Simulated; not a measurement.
# Interface layers in TaN/ZnO/TaN, part 4 of 6

The clean TaN/ZnO/TaN junction against two with a changed interface. Both electrodes are TaN rock salt(111); the barrier is ZnO wurtzite(0001) (whole bilayers). In the first transport cell, after relaxation, the nearest pair of electrode and barrier is Ta–O at 2.05 Å, along the normal, at the lower face and Ta–Zn at 2.91 Å, at a slant, at the upper one. Added layers are forced onto the same net, whatever their own spacing. All share a net of side 3.125 Å, which strains the lower electrode by +0.0 % and the barrier by -5.0 %, against typed lattice constants near PBE's. The first steps treat the bulk electrodes alone.

PBE DFT, plane waves, PAW files (the session's first sound run).

So far, transmission at the Fermi level (a spin, zone mean): step 4 (transmission over a wide range of energy, inserted clean, atomic planes in the …) 0.0320; step 5 (conductance on a fine mesh, inserted clean, atomic planes in the barrier 8) 0.0211.

### 6. Relaxation, 17 atoms, spin none, start network

This step: PBE DFT, plane waves, PAW files.

System of this step: TaN/1 monolayer of V/ZnO/TaN. The cell holds 17 atoms: 4 N, 4 Ta, 1 V, 4 O and 4 Zn. Cell: a = 3.125 Å, b = 3.125 Å, c = 39.882 Å, α = 90.0°, β = 90.0°, γ = 120.0°. Vacuum lies along c.

The new interface needs a relaxation of its own, since bond lengths at the faces set the dipole and the overlap. A short slab in vacuum serves: only the barrier and the layers next to it are taken over, and later cells can add or drop layers in the barrier's middle. The dipole correction removes the field that unlike faces would set up across the vacuum.

input.yaml reads:

```yaml
crystal:
  lattice:
    - [3.125, 0.0, 0.0]
    - [-1.5625, 2.7063293868, 0.0]
    - [0.0, 0.0, 39.8821616194]
  atoms:
    - { symbol: "N", position: [0.0, 0.0, 0.2005909328] }
    - { symbol: Ta, position: [0.33333333, 0.66666667, 0.2325867368] }
    - { symbol: "N", position: [0.66666667, 0.33333333, 0.2645825408] }
    - { symbol: Ta, position: [0.0, 0.0, 0.2965783447] }
    - { symbol: V, position: [0.33333333, 0.66666667, 0.3652605658] }
    - { symbol: O, position: [0.33333333, 0.66666667, 0.421426027] }
    - { symbol: Zn, position: [0.66666667, 0.33333333, 0.4379328469] }
    - { symbol: O, position: [0.66666667, 0.33333333, 0.4902044433] }
    - { symbol: Zn, position: [0.33333333, 0.66666667, 0.5067112632] }
    - { symbol: O, position: [0.33333333, 0.66666667, 0.5589828596] }
    - { symbol: Zn, position: [0.66666667, 0.33333333, 0.5754896795] }
    - { symbol: O, position: [0.66666667, 0.33333333, 0.6277612759] }
    - { symbol: Zn, position: [0.33333333, 0.66666667, 0.6442680958] }
    - { symbol: Ta, position: [0.66666667, 0.33333333, 0.7034216553] }
    - { symbol: "N", position: [0.0, 0.0, 0.7354174592] }
    - { symbol: Ta, position: [0.33333333, 0.66666667, 0.7674132632] }
    - { symbol: "N", position: [0.66666667, 0.33333333, 0.7994090672] }
kpoints:
  mp_grid: { grid: [8, 8, 1] }
scf:
  occupations: { method: fermi_dirac, width: 0.1 }
  max_iter: 150
hamiltonian:
  xc: pbe
efield:
  axis: 3
  dipole_correction: true
relax:
  f_tol: 0.04
  max_steps: 60
output:
  forces: true
```

Launch:

```console
> dft run input.yaml --threads 8 --pin off --max-ram 24576MiB --backend cpu --events-out ev --progress --plain --runs-dir out
```

Numbers of over 12 decimals in the logs are rounded to 6 here.

Log:

```text
[...]
Crystal: 17 atoms, lattice volume = 337.295 Å³
Basis set: ecut = 420 eV, 6541 PW (Γ), exchange–correlation on 48×48×540 points (8 copies of the dense FFT grid, shifted against one another)
Bands: 96, of which v1, the nominal top of the filled ones, is band 79 counted from 1 (78 counted from 0)
Symmetry: 6 space group operations
[...]
k-points: 10 of 64 (time reversal used)
[...]
SCF iter   1: F=—  HF=-59726.363326 eV  |F-HF|=—  |Δ(HF+E_count)|=         —  Δρ=1.81e-2  dr2=2.05e1  ethr=1.77e-3  p=0.013 e·Å  D=7.16e-3 V/Å  ΔV_dip=-0.29 eV  dr2_dipole=6.37e0  V_vac-E_F(+/−)=7.08/7.37 eV  ⟨swp⟩=7.5  Hψ=4452  notcnv=0  defer=4
[...]
SCF iter   8: F=-59726.158245 eV  HF=-59726.158296 eV  |F-HF|=5.11e-5  |Δ(HF+E_count)|=   3.71e-6  Δρ=3.62e-5  dr2=3.78e-5  ethr=2.55e-8  p=0.004 e·Å  D=1.89e-3 V/Å  ΔV_dip=-0.08 eV  dr2_dipole=1.43e-5  V_vac-E_F(+/−)=7.43/7.50 eV  ⟨swp⟩=5.5  Hψ=3696  notcnv=0
SCF 1 converged in 8 iterations: F = -59726.158245 eV  dr2 = 3.78e-5
[...]
relax step   1: F+E_penalty+E_count = -59726.15824510 eV  Δ(F+E_penalty+E_count) = +0.000e0 eV  max|allowed force component| = 5.073e0 eV/Å  Δτ_max = 0.0000 Å  (8 SCF iters, dr2 threshold 4.00e-5 eV, accepted)
[...]
SCF iter   1: F=—  HF=-59728.818712 eV  |F-HF|=—  |Δ(HF+E_count)|=         —  Δρ=2.02e-2  dr2=7.23e0  ethr=3.10e-3  p=0.004 e·Å  D=1.89e-3 V/Å  ΔV_dip=-0.08 eV  dr2_dipole=2.44e-1  V_vac-E_F(+/−)=7.36/7.44 eV  ⟨swp⟩=5.6  Hψ=2635  notcnv=0  defer=19
[...]
SCF iter   7: F=-59728.335975 eV  HF=-59728.335980 eV  |F-HF|=4.72e-6  |Δ(HF+E_count)|=   2.13e-6  Δρ=4.28e-5  dr2=6.61e-6  ethr=4.31e-8  p=-0.001 e·Å  D=-6.87e-4 V/Å  ΔV_dip=0.03 eV  dr2_dipole=7.70e-9  V_vac-E_F(+/−)=5.83/5.80 eV  ⟨swp⟩=4.4  Hψ=2875  notcnv=0
SCF 2 converged in 7 iterations: F = -59728.335975 eV  dr2 = 6.61e-6
relax step   2: F+E_penalty+E_count = -59728.33597481 eV  Δ(F+E_penalty+E_count) = -2.178e0 eV  max|allowed force component| = 1.541e0 eV/Å  Δτ_max = 0.1999 Å  (7 SCF iters, dr2 threshold 1.00e-4 eV, accepted)
[...]
SCF iter   7: F=-59728.877884 eV  HF=-59728.877890 eV  |F-HF|=5.63e-6  |Δ(HF+E_count)|=   1.45e-5  Δρ=5.11e-5  dr2=1.16e-5  ethr=2.79e-8  p=-0.002 e·Å  D=-1.26e-3 V/Å  ΔV_dip=0.05 eV  dr2_dipole=4.59e-7  V_vac-E_F(+/−)=5.54/5.49 eV  ⟨swp⟩=4.5  Hψ=3116  notcnv=0
SCF 3 converged in 7 iterations: F = -59728.877884 eV  dr2 = 1.16e-5
[...]
relax step   3: F+E_penalty+E_count = -59728.87788428 eV  Δ(F+E_penalty+E_count) = -5.419e-1 eV  max|allowed force component| = 1.161e0 eV/Å  Δτ_max = 0.1942 Å  (7 SCF iters, dr2 threshold 1.00e-4 eV, accepted)
[...]
relax step   4: F+E_penalty+E_count = -59729.27076958 eV  Δ(F+E_penalty+E_count) = -3.929e-1 eV  max|allowed force component| = 4.898e-1 eV/Å  Δτ_max = 0.1948 Å  (7 SCF iters, dr2 threshold 1.00e-4 eV, accepted)
[...]
relax step   5: F+E_penalty+E_count = -59729.35928934 eV  Δ(F+E_penalty+E_count) = -8.852e-2 eV  max|allowed force component| = 9.489e-2 eV/Å  Δτ_max = 0.1603 Å  (7 SCF iters, dr2 threshold 4.27e-5 eV, accepted)
[...]
relax step   6: F+E_penalty+E_count = -59729.35499430 eV  Δ(F+E_penalty+E_count) = +4.295e-3 eV  max|allowed force component| = 4.414e-1 eV/Å  Δτ_max = 0.0549 Å  (9 SCF iters, rejected (line search))
SCF iter   1: F=—  HF=-59729.368011 eV  |F-HF|=—  |Δ(HF+E_count)|=         —  Δρ=2.11e-3  dr2=6.95e-2  ethr=3.74e-4  p=0.001 e·Å  D=5.98e-4 V/Å  ΔV_dip=-0.02 eV  dr2_dipole=3.03e-2  V_vac-E_F(+/−)=5.54/5.57 eV  ⟨swp⟩=2.3  Hψ=1666  notcnv=0  defer=11
[...]
SCF iter   8: F=-59729.363063 eV  HF=-59729.363063 eV  |F-HF|=3.92e-8  |Δ(HF+E_count)|=   3.84e-8  Δρ=2.61e-6  dr2=2.64e-8  ethr=6.37e-11  p=-0.002 e·Å  D=-1.07e-3 V/Å  ΔV_dip=0.04 eV  dr2_dipole=3.99e-10  V_vac-E_F(+/−)=5.63/5.58 eV  ⟨swp⟩=5.6  Hψ=3846  notcnv=0
SCF 7 converged in 8 iterations: F = -59729.363063 eV  dr2 = 2.64e-8
relax step   7: F+E_penalty+E_count = -59729.36306329 eV  Δ(F+E_penalty+E_count) = -3.774e-3 eV  max|allowed force component| = 3.770e-2 eV/Å  Δτ_max = 0.0275 Å  (8 SCF iters, accepted)
SCF converged after 8 iterations
Free energy (F): -59729.363063 eV
[...]
Internal energy: -59729.129973 eV  (E = F + TS)
E sigma→0 (E₀):  -59729.246518 eV
Entropy (-TS):   -0.233090 eV (-13.711 meV/atom)
Fermi energy:    6.200252 eV
Dipole field:    D = -0.001053 V/Å  (p = -0.001962 e·Å, saw-weighted, corrected)
Work function:   Φ+ = 5.6254 eV   Φ− = 5.5834 eV
[...]
--- Forces (eV/Å), atoms counted from 1 ---
  atom   1  N      0.00000000    -0.00000000     0.01082492
  atom   2  Ta     0.00000000    -0.00000000     0.00215171
  atom   3  N      0.00000000     0.00000000     0.02860515
  atom   4  Ta     0.00000000    -0.00000000    -0.00581377
  atom   5  V      0.00000000    -0.00000000     0.03769918
  atom   6  O      0.00000000    -0.00000000    -0.01647898
  atom   7  Zn     0.00000000    -0.00000000    -0.00837011
  atom   8  O     -0.00000000     0.00000000    -0.00277699
  atom   9  Zn    -0.00000000     0.00000000    -0.03012770
  atom  10  O      0.00000000    -0.00000000     0.03385841
  atom  11  Zn     0.00000000    -0.00000000    -0.03692778
  atom  12  O     -0.00000000     0.00000000    -0.00922448
  atom  13  Zn    -0.00000000     0.00000000     0.00491630
  atom  14  Ta    -0.00000000     0.00000000     0.00800179
  atom  15  N      0.00000000    -0.00000000    -0.02498110
  atom  16  Ta    -0.00000000     0.00000000     0.02094686
  atom  17  N     -0.00000000     0.00000000    -0.01228187
  max |Σ_I F_I| component: 2.15e-5 eV/Å
--- Relaxed structure (7 steps of the walk, 6 accepted, 0 SCFs on fresh bases) ---
  F+E_penalty+E_count = -59729.36306329 eV   max|allowed force component| = 3.770e-2 eV/Å
  atoms:
    - { symbol: N, position: [9.072204475342074e-18, 0, 0.219800] }
    - { symbol: Ta, position: [0.333333, 0.666667, 0.242671] }
    - { symbol: N, position: [0.666667, 0.333333, 0.276951] }
    - { symbol: Ta, position: [5.740204225667337e-18, 0, 0.308732] }
    - { symbol: V, position: [0.333333, 0.666667, 0.364536] }
    - { symbol: O, position: [0.333333, 0.666667, 0.412818] }
    - { symbol: Zn, position: [0.666667, 0.333333, 0.433743] }
    - { symbol: O, position: [0.666667, 0.333333, 0.482220] }
    - { symbol: Zn, position: [0.333333, 0.666667, 0.503416] }
    - { symbol: O, position: [0.333333, 0.666667, 0.552015] }
    - { symbol: Zn, position: [0.666667, 0.333333, 0.572963] }
    - { symbol: O, position: [0.666667, 0.333333, 0.621650] }
    - { symbol: Zn, position: [0.333333, 0.666667, 0.644331] }
    - { symbol: Ta, position: [0.666667, 0.333333, 0.701547] }
    - { symbol: N, position: [-8.987528020639667e-19, 0, 0.733515] }
    - { symbol: Ta, position: [0.333333, 0.666667, 0.767147] }
    - { symbol: N, position: [0.666667, 0.333333, 0.789982] }
```

Run time: 28 s. Hardware: 8 threads of Arm Neoverse V2, shared host; peak memory 1.6 GiB.

This run has no spin polarisation although its electron count is odd.

Step by step:

| step | energy less that of the first step (eV) | largest force component (eV/Å) |
| --- | --- | --- |
| 1 | 0.0000 | 5.0729 |
| 2 | -2.1777 | 1.5410 |
| 3 | -2.7196 | 1.1610 |
| 4 | -3.1125 | 0.4898 |
| 5 | -3.2010 | 0.0949 |
| 6 | -3.1967 | 0.4414 |
| 7 | -3.2048 | 0.0377 |

Relaxation step 6 was tried and not accepted.

The run keeps the 6 symmetry operations that it works with, so distortions that break them were not tested.

The atoms that moved most (Å):

| atom | dx | dy | dz | length |
| --- | --- | --- | --- | --- |
| N1 | 0.000 | 0.000 | 0.766 | 0.766 |
| N3 | 0.000 | 0.000 | 0.493 | 0.493 |
| Ta4 | 0.000 | 0.000 | 0.485 | 0.485 |
| Ta2 | 0.000 | 0.000 | 0.402 | 0.402 |
| N17 | 0.000 | 0.000 | -0.376 | 0.376 |
| O6 | 0.000 | 0.000 | -0.343 | 0.343 |
| O8 | 0.000 | 0.000 | -0.318 | 0.318 |
| O10 | 0.000 | 0.000 | -0.278 | 0.278 |

This step gave:

```yaml
free_energy: -59729.3631 eV
fermi_energy: 6.200 eV
work_function_upper_face: 5.625 eV
work_function_lower_face: 5.583 eV
dipole_along_the_normal: -0.001962 e·Å
dipole_field: -0.001053 V/Å
```

The largest force component on a free atom ends at 0.038 eV/Å. The work functions of the outer faces are 5.58 and 5.63 eV.

(Part 4 of 6 ends here.)

[Logs are printed without paths, hosts, clocks, repeated set-up lines and the standing remarks that a program may print on its own settings, such as how far it seeks lower states.]

[Hosts, paths, dates, database ids (printed as entryN), source tags and the programs' standing remarks are cut or masked in the printed files.]
